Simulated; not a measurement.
# H on Ti(0001): change of the work function, part 2 of 5

How does H on the fcc site change the work function of Ti(0001) as the layer fills?

Plane-wave DFT, PBE, built-in PAW (the session's first sound run).

So far, work function, upper face (eV): step 2 (the clean slab) 4.37.

**3. The covered slab, k-mesh 4×4×1, coverage 0.111 ML**

System of this step: H/Ti(0001). The cell holds 37 atoms: 36 Ti and 1 H. Its edges and angles: a = 8.850 Å, b = 8.850 Å, c = 25.786 Å, α = 90.0°, β = 90.0°, γ = 60.0°. Vacuum lies along c.

The clean slab as it ended is repeated in the plane and the adsorbate is set on one face; the cell's size fixes the coverage, and the k-mesh shrinks with it to keep the sampling density about even. Adsorbate and upper layers relax, since the dipole depends on the height.

input.yaml reads:

```yaml
crystal:
  lattice:
    - [8.8500000001, 0.0, 0.0]
    - [4.425, 7.6643248235, 0.0]
    - [0.0, 0.0, 25.7857247191]
  atoms:
    - { symbol: Ti, position: [0.2222222222, 0.2222222222, 0.3490303297] }
    - { symbol: Ti, position: [0.0, 0.0, 0.439867412] }
    - { symbol: Ti, position: [0.2222222222, 0.2222222222, 0.5333417649] }
    - { symbol: Ti, position: [0.0, 0.0, 0.6174454672] }
    - { symbol: Ti, position: [0.2222222222, 0.5555555556, 0.3490303297] }
    - { symbol: Ti, position: [0.0, 0.3333333333, 0.439867412] }
    - { symbol: Ti, position: [0.2222222222, 0.5555555556, 0.5333417649] }
    - { symbol: Ti, position: [0.0, 0.3333333333, 0.6174454672] }
    - { symbol: Ti, position: [0.2222222222, 0.8888888889, 0.3490303297] }
    - { symbol: Ti, position: [0.0, 0.6666666667, 0.439867412] }
    - { symbol: Ti, position: [0.2222222222, 0.8888888889, 0.5333417649] }
    - { symbol: Ti, position: [0.0, 0.6666666667, 0.6174454672] }
    - { symbol: Ti, position: [0.5555555556, 0.2222222222, 0.3490303297] }
    - { symbol: Ti, position: [0.3333333333, 0.0, 0.439867412] }
    - { symbol: Ti, position: [0.5555555556, 0.2222222222, 0.5333417649] }
    - { symbol: Ti, position: [0.3333333333, 0.0, 0.6174454672] }
    - { symbol: Ti, position: [0.5555555556, 0.5555555556, 0.3490303297] }
    - { symbol: Ti, position: [0.3333333333, 0.3333333333, 0.439867412] }
    - { symbol: Ti, position: [0.5555555556, 0.5555555556, 0.5333417649] }
    - { symbol: Ti, position: [0.3333333333, 0.3333333333, 0.6174454672] }
    - { symbol: Ti, position: [0.5555555556, 0.8888888889, 0.3490303297] }
    - { symbol: Ti, position: [0.3333333333, 0.6666666667, 0.439867412] }
    - { symbol: Ti, position: [0.5555555556, 0.8888888889, 0.5333417649] }
    - { symbol: Ti, position: [0.3333333333, 0.6666666667, 0.6174454672] }
    - { symbol: Ti, position: [0.8888888889, 0.2222222222, 0.3490303297] }
    - { symbol: Ti, position: [0.6666666667, 0.0, 0.439867412] }
    - { symbol: Ti, position: [0.8888888889, 0.2222222222, 0.5333417649] }
    - { symbol: Ti, position: [0.6666666667, 0.0, 0.6174454672] }
    - { symbol: Ti, position: [0.8888888889, 0.5555555556, 0.3490303297] }
    - { symbol: Ti, position: [0.6666666667, 0.3333333333, 0.439867412] }
    - { symbol: Ti, position: [0.8888888889, 0.5555555556, 0.5333417649] }
    - { symbol: Ti, position: [0.6666666667, 0.3333333333, 0.6174454672] }
    - { symbol: Ti, position: [0.8888888889, 0.8888888889, 0.3490303297] }
    - { symbol: Ti, position: [0.6666666667, 0.6666666667, 0.439867412] }
    - { symbol: Ti, position: [0.8888888889, 0.8888888889, 0.5333417649] }
    - { symbol: Ti, position: [0.6666666667, 0.6666666667, 0.6174454672] }
    - { symbol: H, position: [0.1111111111, 0.1111111111, 0.6509696703] }
kpoints:
  mp_grid: { grid: [4, 4, 1] }
hamiltonian:
  xc: pbe
scf:
  occupations: { method: fermi_dirac, width: 0.1 }
  convergence: { dr2_threshold: 1.0e-08 }
efield:
  axis: 3
  dipole_correction: true
  ramp_position: 0.97
  ramp_width: 0.06
relax:
  f_tol: 0.02
  max_steps: 60
  constraints:
    - { sites: [0, 1, 4, 5, 8, 9, 12, 13, 16, 17, 20, 21, 24, 25, 28, 29, 32, 33] }
output:
  bader: true
  write_potential: true
  write_density: true
  volumetric_format: npy
```

Started as:

```bash
$ dft run input.yaml --threads 8 --pin off --max-ram 12288MiB --backend cpu --events-out ev --progress --plain --runs-dir out
```

Numbers of over 12 decimals in the logs are rounded to 6 here.

Output:

```text
[...]
Crystal: 37 atoms, lattice volume = 1749.027 Å³
Basis set: ecut = 420 eV, 34221 PW (Γ), exchange–correlation on 120×120×360 points (8 copies of the dense FFT grid, shifted against one another)
Bands: 260, of which v1, the nominal top of the filled ones, is band 217 counted from 1 (216 counted from 0)
Symmetry: 6 space group operations
[...]
k-points: 4 of 16 (time reversal used)
[...]
SCF iter   1: F=—  HF=-89988.819786 eV  |F-HF|=—  |Δ(HF+E_count)|=         —  Δρ=6.00e-3  dr2=4.93e0  ethr=1.77e-3  p=0.032 e·Å  D=3.26e-3 V/Å  ΔV_dip=-0.08 eV  dr2_dipole=1.31e0  V_vac-E_F(+/−)=4.01/4.09 eV  ⟨swp⟩=10.2  Hψ=5113  notcnv=0
[...]
SCF iter  11: F=-89988.753935 eV  HF=-89988.753935 eV  |F-HF|=2.92e-9  |Δ(HF+E_count)|=   2.10e-8  Δρ=2.94e-7  dr2=3.20e-9  ethr=2.31e-12  p=0.029 e·Å  D=3.03e-3 V/Å  ΔV_dip=-0.08 eV  dr2_dipole=2.92e-11  V_vac-E_F(+/−)=4.34/4.42 eV  ⟨swp⟩=11.8  Hψ=6361  notcnv=0
SCF 1 converged in 11 iterations: F = -89988.753935 eV  dr2 = 3.20e-9
[...]
relax step   1: F+E_penalty+E_count = -89988.75393451 eV  Δ(F+E_penalty+E_count) = +0.000e0 eV  max|allowed force component| = 5.324e-1 eV/Å  Δτ_max = 0.0000 Å  (11 SCF iters, accepted)
[...]
SCF iter  10: F=-89988.814333 eV  HF=-89988.814333 eV  |F-HF|=8.43e-9  |Δ(HF+E_count)|=   3.11e-8  Δρ=2.09e-7  dr2=1.45e-9  ethr=2.31e-12  p=0.023 e·Å  D=2.33e-3 V/Å  ΔV_dip=-0.06 eV  dr2_dipole=1.68e-11  V_vac-E_F(+/−)=4.36/4.42 eV  ⟨swp⟩=12.2  Hψ=6439  notcnv=0
SCF 2 converged in 10 iterations: F = -89988.814333 eV  dr2 = 1.45e-9
[...]
relax step   2: F+E_penalty+E_count = -89988.81433323 eV  Δ(F+E_penalty+E_count) = -6.040e-2 eV  max|allowed force component| = 1.005e-1 eV/Å  Δτ_max = 0.1949 Å  (10 SCF iters, accepted)
SCF iter   1: F=—  HF=-89988.823238 eV  |F-HF|=—  |Δ(HF+E_count)|=         —  Δρ=1.13e-3  dr2=2.19e-1  ethr=1.94e-4  p=0.023 e·Å  D=2.33e-3 V/Å  ΔV_dip=-0.06 eV  dr2_dipole=3.68e-2  V_vac-E_F(+/−)=4.36/4.42 eV  ⟨swp⟩=2.0  Hψ=1647  notcnv=0
[...]
SCF iter   9: F=-89988.818271 eV  HF=-89988.818271 eV  |F-HF|=7.93e-9  |Δ(HF+E_count)|=   1.50e-8  Δρ=2.20e-7  dr2=2.01e-9  ethr=2.31e-12  p=0.022 e·Å  D=2.27e-3 V/Å  ΔV_dip=-0.06 eV  dr2_dipole=7.29e-13  V_vac-E_F(+/−)=4.36/4.42 eV  ⟨swp⟩=17.0  Hψ=10152  notcnv=0
SCF 3 converged in 9 iterations: F = -89988.818271 eV  dr2 = 2.01e-9
[...]
relax step   3: F+E_penalty+E_count = -89988.81827130 eV  Δ(F+E_penalty+E_count) = -3.938e-3 eV  max|allowed force component| = 1.517e-2 eV/Å  Δτ_max = 0.0238 Å  (9 SCF iters, accepted)
NSCF: frozen V_eff on 4 k-points
[...]
SCF converged after 9 iterations
Free energy (F): -89988.818271 eV
[...]
Internal energy: -89986.562398 eV  (E = F + TS)
E sigma→0 (E₀):  -89987.690335 eV
Entropy (-TS):   -2.255874 eV (-60.970 meV/atom)
Fermi energy:    2.103702 eV
Dipole field:    D = 0.002273 V/Å  (p = 0.021966 e·Å, saw-weighted, corrected)
Work function:   Φ+ = 4.3630 eV   Φ− = 4.4216 eV
[...]
--- Forces (eV/Å), atoms counted from 1 ---
  atom   1  Ti     0.00511728     0.00295446     0.60583213
  atom   2  Ti    -0.00118650    -0.00068503    -0.57631491
  atom   3  Ti    -0.01075422    -0.00620895    -0.00323336
  atom   4  Ti     0.00266369     0.00153788     0.01104557
  atom   5  Ti    -0.00407823     0.00235457     0.60439523
  atom   6  Ti    -0.00000000     0.00137005    -0.57631491
  atom   7  Ti     0.01313718    -0.00758475    -0.00594636
  atom   8  Ti     0.00000000    -0.00307576     0.01104557
  atom   9  Ti     0.00000000    -0.00590893     0.60583213
  atom  10  Ti     0.00874300    -0.00504777    -0.62459104
  atom  11  Ti    -0.00000000     0.01241791    -0.00323336
  atom  12  Ti     0.00279801    -0.00161543    -0.00727831
  atom  13  Ti     0.00000000    -0.00470913     0.60439523
  atom  14  Ti     0.00118650    -0.00068503    -0.57631491
  atom  15  Ti    -0.00000000     0.01516951    -0.00594636
  atom  16  Ti    -0.00266369     0.00153788     0.01104557
  atom  17  Ti     0.00407823     0.00235457     0.60439523
  atom  18  Ti    -0.00755540    -0.00436211    -0.60298878
  atom  19  Ti    -0.01313718    -0.00758475    -0.00594636
  atom  20  Ti     0.00144429     0.00083386    -0.00147432
  atom  21  Ti    -0.00280686     0.00162054     0.59556018
  atom  22  Ti    -0.00000000     0.00872422    -0.60298878
  atom  23  Ti     0.00213037    -0.00122997     0.00787600
  atom  24  Ti     0.00000000    -0.00166772    -0.00147432
  atom  25  Ti    -0.00511728     0.00295446     0.60583213
  atom  26  Ti    -0.00000000     0.01009555    -0.62459104
  atom  27  Ti     0.01075422    -0.00620895    -0.00323336
  atom  28  Ti    -0.00000000     0.00323087    -0.00727831
  atom  29  Ti     0.00000000    -0.00324109     0.59556018
  atom  30  Ti     0.00755540    -0.00436211    -0.60298878
  atom  31  Ti    -0.00000000     0.00245994     0.00787600
  atom  32  Ti    -0.00144429     0.00083386    -0.00147432
  atom  33  Ti     0.00280686     0.00162054     0.59556018
  atom  34  Ti    -0.00874300    -0.00504777    -0.62459104
  atom  35  Ti    -0.00213037    -0.00122997     0.00787600
  atom  36  Ti    -0.00279801    -0.00161543    -0.00727831
  atom  37  H     -0.00000000    -0.00000000    -0.00859694
  max |Σ_I F_I| component: 4.92e-5 eV/Å
--- Band table (eV) ---
  k-point 0: bands = [... 213 lower, 2.0932, 2.0936, 2.0936, 2.1345, 2.1803, 2.1897, 2.1897, 2.1940, ... 39 higher]
  k-point 1: bands = [... 213 lower, 2.0479, 2.0500, 2.0759, 2.1076, 2.1238, 2.1644, 2.1980, 2.1982, ... 39 higher]
  k-point 2: bands = [... 213 lower, 2.0135, 2.0169, 2.1105, 2.1231, 2.1252, 2.1325, 2.1814, 2.2369, ... 39 higher]
  k-point 3: bands = [... 213 lower, 2.0187, 2.0592, 2.0920, 2.1145, 2.1173, 2.1668, 2.1820, 2.1835, ... 39 higher]
--- Relaxed structure (3 steps of the walk, 3 accepted, 0 SCFs on fresh bases) ---
  F+E_penalty+E_count = -89988.81827130 eV   max|allowed force component| = 1.517e-2 eV/Å
  atoms:
    - { symbol: Ti, position: [0.222222, 0.222222, 0.349030] }
    - { symbol: Ti, position: [1.1111101403313757e-11, 1.1111101403313755e-11, 0.439867] }
    - { symbol: Ti, position: [0.222231, 0.222231, 0.533566] }
    - { symbol: Ti, position: [0.00149659, 0.00149659, 0.618203] }
    - { symbol: Ti, position: [0.222222, 0.555556, 0.349030] }
    - { symbol: Ti, position: [1.1111112030448567e-11, 0.333333, 0.439867] }
    - { symbol: Ti, position: [0.221567, 0.555883, 0.532884] }
    - { symbol: Ti, position: [0.00149659, 0.330340, 0.618203] }
    - { symbol: Ti, position: [0.222222, 0.888889, 0.349030] }
    - { symbol: Ti, position: [-2.2222279572048365e-11, 0.666667, 0.439867] }
    - { symbol: Ti, position: [0.222231, 0.888871, 0.533566] }
    - { symbol: Ti, position: [-0.000681836, 0.667008, 0.616993] }
    - { symbol: Ti, position: [0.555556, 0.222222, 0.349030] }
    - { symbol: Ti, position: [0.333333, 1.1111101403313754e-11, 0.439867] }
    - { symbol: Ti, position: [0.555883, 0.221567, 0.532884] }
    - { symbol: Ti, position: [0.330340, 0.00149659, 0.618203] }
    - { symbol: Ti, position: [0.555556, 0.555556, 0.349030] }
    - { symbol: Ti, position: [0.333333, 0.333333, 0.439867] }
    - { symbol: Ti, position: [0.555883, 0.555883, 0.532884] }
    - { symbol: Ti, position: [0.334343, 0.334343, 0.616954] }
    - { symbol: Ti, position: [0.555556, 0.888889, 0.349030] }
    - { symbol: Ti, position: [0.333333, 0.666667, 0.439867] }
    - { symbol: Ti, position: [0.555299, 0.889017, 0.532745] }
    - { symbol: Ti, position: [0.334343, 0.664648, 0.616954] }
    - { symbol: Ti, position: [0.888889, 0.222222, 0.349030] }
    - { symbol: Ti, position: [0.666667, -2.2222234688031937e-11, 0.439867] }
    - { symbol: Ti, position: [0.888871, 0.222231, 0.533566] }
    - { symbol: Ti, position: [0.667008, -0.000681836, 0.616993] }
    - { symbol: Ti, position: [0.888889, 0.555556, 0.349030] }
    - { symbol: Ti, position: [0.666667, 0.333333, 0.439867] }
    - { symbol: Ti, position: [0.889017, 0.555299, 0.532745] }
    - { symbol: Ti, position: [0.664648, 0.334343, 0.616954] }
    - { symbol: Ti, position: [0.888889, 0.888889, 0.349030] }
    - { symbol: Ti, position: [0.666667, 0.666667, 0.439867] }
    - { symbol: Ti, position: [0.889017, 0.889017, 0.532745] }
    - { symbol: Ti, position: [0.667008, 0.667008, 0.616993] }
    - { symbol: H, position: [0.111111, 0.111111, 0.659452] }
--- Bader charges: 37 sites ---
  site symbol  charge [e]  shift [e]
     0     Ti     -0.0545     0.0000
     1     Ti      0.0284     0.0000
     2     Ti      0.1539     0.0000
     3     Ti      0.1156     0.0000
     4     Ti     -0.0536     0.0000
     5     Ti      0.0274     0.0000
     6     Ti      0.1496     0.0000
     7     Ti      0.1156     0.0000
     8     Ti     -0.0545     0.0000
     9     Ti      0.0588     0.0000
    10     Ti      0.1539     0.0000
    11     Ti     -0.1715     0.0000
    12     Ti     -0.0536     0.0000
    13     Ti      0.0274     0.0000
    14     Ti      0.1496     0.0000
    15     Ti      0.1156     0.0000
    16     Ti     -0.0536     0.0000
    17     Ti      0.0491     0.0000
    18     Ti      0.1496     0.0000
    19     Ti     -0.1365     0.0000
    20     Ti     -0.0543     0.0000
    21     Ti      0.0484     0.0000
    22     Ti      0.1393     0.0000
    23     Ti     -0.1365     0.0000
    24     Ti     -0.0545     0.0000
    25     Ti      0.0588     0.0000
    26     Ti      0.1539     0.0000
    27     Ti     -0.1715     0.0000
    28     Ti     -0.0543     0.0000
    29     Ti      0.0484     0.0000
    30     Ti      0.1393     0.0000
    31     Ti     -0.1365     0.0000
    32     Ti     -0.0543     0.0000
    33     Ti      0.0586     0.0000
    34     Ti      0.1393     0.0000
    35     Ti     -0.1715     0.0000
    36      H     -0.6692     0.0000
  estimated error of the sums over rays = 5.9e-4 e
```

Run time: 5 min. Hardware: 8 threads of Intel Xeon Platinum 8259CL at 2.50GHz (Skylake/Cascade Lake), shared host; peak memory 7.4 GiB.

Relaxation path:

| step | energy less that of the first step (eV) | largest force component (eV/Å) |
| --- | --- | --- |
| 1 | 0.0000 | 0.5324 |
| 2 | -0.0604 | 0.1005 |
| 3 | -0.0643 | 0.0152 |

The run keeps the 6 symmetry operations that it works with, so distortions that break them were not tested.

The atoms that moved most (Å):

| atom | dx | dy | dz | length |
| --- | --- | --- | --- | --- |
| H37 | 0.000 | 0.000 | 0.219 | 0.219 |
| Ti8 | 0.000 | -0.023 | 0.020 | 0.030 |
| Ti16 | -0.020 | 0.011 | 0.020 | 0.030 |
| Ti4 | 0.020 | 0.011 | 0.020 | 0.030 |
| Ti24 | 0.000 | -0.015 | -0.013 | 0.020 |
| Ti32 | -0.013 | 0.008 | -0.013 | 0.020 |
| Ti20 | 0.013 | 0.008 | -0.013 | 0.020 |
| Ti31 | 0.000 | -0.002 | -0.015 | 0.016 |

The relaxed structure:

```cif
data_structure
_symmetry_space_group_name_H-M 'P 1'
_symmetry_Int_Tables_number 1
_cell_length_a 8.8500
_cell_length_b 8.8500
_cell_length_c 25.7857
_cell_angle_alpha 90.000
_cell_angle_beta 90.000
_cell_angle_gamma 60.000
_cell_volume 1749.03
loop_
_atom_site_label
_atom_site_type_symbol
_atom_site_fract_x
_atom_site_fract_y
_atom_site_fract_z
_atom_site_occupancy
Ti1 Ti 0.22222 0.22222 0.34903 1
Ti2 Ti 0.00000 0.00000 0.43987 1
Ti3 Ti 0.22223 0.22223 0.53357 1
Ti4 Ti 0.00150 0.00150 0.61820 1
Ti5 Ti 0.22222 0.55556 0.34903 1
Ti6 Ti 0.00000 0.33333 0.43987 1
Ti7 Ti 0.22157 0.55588 0.53288 1
Ti8 Ti 0.00150 0.33034 0.61820 1
Ti9 Ti 0.22222 0.88889 0.34903 1
Ti10 Ti 0.00000 0.66667 0.43987 1
Ti11 Ti 0.22223 0.88887 0.53357 1
Ti12 Ti 0.99932 0.66701 0.61699 1
Ti13 Ti 0.55556 0.22222 0.34903 1
Ti14 Ti 0.33333 0.00000 0.43987 1
Ti15 Ti 0.55588 0.22157 0.53288 1
Ti16 Ti 0.33034 0.00150 0.61820 1
Ti17 Ti 0.55556 0.55556 0.34903 1
Ti18 Ti 0.33333 0.33333 0.43987 1
Ti19 Ti 0.55588 0.55588 0.53288 1
Ti20 Ti 0.33434 0.33434 0.61695 1
Ti21 Ti 0.55556 0.88889 0.34903 1
Ti22 Ti 0.33333 0.66667 0.43987 1
Ti23 Ti 0.55530 0.88902 0.53275 1
Ti24 Ti 0.33434 0.66465 0.61695 1
Ti25 Ti 0.88889 0.22222 0.34903 1
Ti26 Ti 0.66667 0.00000 0.43987 1
Ti27 Ti 0.88887 0.22223 0.53357 1
Ti28 Ti 0.66701 0.99932 0.61699 1
Ti29 Ti 0.88889 0.55556 0.34903 1
Ti30 Ti 0.66667 0.33333 0.43987 1
Ti31 Ti 0.88902 0.55530 0.53275 1
Ti32 Ti 0.66465 0.33434 0.61695 1
Ti33 Ti 0.88889 0.88889 0.34903 1
Ti34 Ti 0.66667 0.66667 0.43987 1
Ti35 Ti 0.88902 0.88902 0.53275 1
Ti36 Ti 0.66701 0.66701 0.61699 1
H37 H 0.11111 0.11111 0.65945 1
```

This step gave:

```
energy at zero smearing        : -89987.6903 eV
work function, upper face      : 4.363 eV
work function, lower face      : 4.422 eV
dipole along the normal        : 0.02197 e·Å
step between the vacuum levels : -0.05861 eV
```

Running mean over 2.342 Å of the planar mean; the ramp of the sawtooth is left out. Electron's electrostatic potential energy less the Fermi level against z:

| z (Å) | electron's electrostatic potential energy less the Fermi level (eV) |
| --- | --- |
| 3.5 | 4.42 |
| 4.0 | 4.42 |
| 4.5 | 4.42 |
| 5.0 | 4.40 |
| 5.5 | 4.36 |
| 6.0 | 4.24 |
| 6.5 | 3.88 |
| 7.0 | 2.90 |
| 7.5 | 0.385 |
| 8.0 | -3.13 |
| 8.5 | -5.87 |
| 9.0 | -6.74 |
| 9.5 | -6.71 |
| 10.0 | -6.59 |
| 10.5 | -6.56 |
| 11.0 | -6.58 |
| 11.5 | -6.57 |
| 12.0 | -6.41 |
| 12.5 | -6.29 |
| 13.0 | -6.36 |
| 13.5 | -6.58 |
| 14.0 | -6.93 |
| 14.5 | -7.50 |
| 15.0 | -7.63 |
| 15.5 | -7.29 |
| 16.0 | -6.85 |
| 16.5 | -5.64 |
| 17.0 | -2.67 |
| 17.5 | 0.776 |
| 18.0 | 3.01 |
| 18.5 | 3.91 |
| 19.0 | 4.21 |
| 19.5 | 4.32 |
| 20.0 | 4.35 |
| 20.5 | 4.36 |
| 21.0 | 4.36 |
| 21.5 | 4.36 |
| 22.0 | 4.36 |
| 22.5 | 4.36 |

The relaxation took 3 steps and lowered the energy by 0.064 eV; the largest force on the free atoms ends at 0.015 eV/Å.

The covered face has 4.36 eV, -0.01 eV against the clean one; the bare back face has moved by -0.00 eV, a measure of how thin the slab is.

(Continued in part 3 of 5.)

[Logs are printed without paths, hosts, clocks, repeated set-up lines and the standing remarks that a program may print on its own settings, such as how far it seeks lower states.]

[Hosts, paths, dates, database ids (printed as entryN), source tags and the programs' standing remarks are cut or masked in the printed files.]

[Maps of the electrostatic potential energy from the program leave out the sawtooth potential of an applied field or a dipole correction, so their vacuum need not be flat; planar profiles and work functions include it.]
